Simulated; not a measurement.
Records of electronic-structure calculations.

```json
{"subject": "(BaO)3(AgCl)1 [001] superlattice, started as rocksalt type: from the cell to its phonons", "lattice_ang": [[2.7043, 2.7043, 0.0], [-2.7043, 2.7043, 0.0], [0.0, 0.0, 11.5908]], "atoms": [["Ag", 0.5, 0.5, 0.75], ["Ba", 0.0, 0.0, 0.0129], ["Ba", 0.5, 0.5, 0.25], ["Ba", 0.0, 0.0, 0.4871], ["Cl", 0.0, 0.0, 0.75], ["O", 0.5, 0.5, 0.0185], ["O", 0.0, 0.0, 0.25], ["O", 0.5, 0.5, 0.4815]], "method": "DFT PBEsol, scalar-relativistic, plane waves, PAW", "program": "unnamed code", "settings_of_one_run": "cutoff 420 eV, 8×8×4 k-mesh, fixed occupations", "cost": "4 runs, 3.9 min in all on 8 threads of Arm Neoverse V1, shared host (the runs of this entry)", "notes": "The structure was built from a prototype and need not be the compound’s stable phase. The program’s warnings: field response mesh resolution. With the field response the log warns that the k mesh is coarse for the force constants too, so the frequencies may not be converged. Spin-orbit coupling is left out, which can matter for the heavy elements here. The starting cell was built on a prototype and not taken from a measurement, so the phase need not exist. With the macroscopic field of the longitudinal modes the top of the zone-centre spectrum lies at 349 cm⁻¹, against 284 cm⁻¹ without it. These are harmonic frequencies at zero temperature: anharmonic shifts, linewidths and thermal expansion are left out.", "results": {"space_group_after_relaxation_within_0p01_a": "P4/mmm", "volume_per_atom": "21.2 Å³", "gap_on_the_k_mesh": "0.388 eV", "highest_optical_mode_at_the_zone_centre_no_lo_to_term": "284 cm⁻¹", "top_of_the_zone_centre_spectrum_with_the_field": "349 cm⁻¹", "lowest_optical_zone_centre_mode": "-101 cm⁻¹", "mean_high_frequency_dielectric_constant": "5.09", "largest_born_charge_third_of_the_trace": "2.85 e", "imaginary_modes_at_gamma_the_only_wavevector_solved": "yes"}}
```

[Logs are printed without paths, hosts, clocks, repeated set-up lines and the standing remarks that a program may print on its own settings, such as how far it seeks lower states.]

[Hosts, paths, dates, database ids (printed as entryN), source tags and the programs' standing remarks are cut or masked in the printed files.]
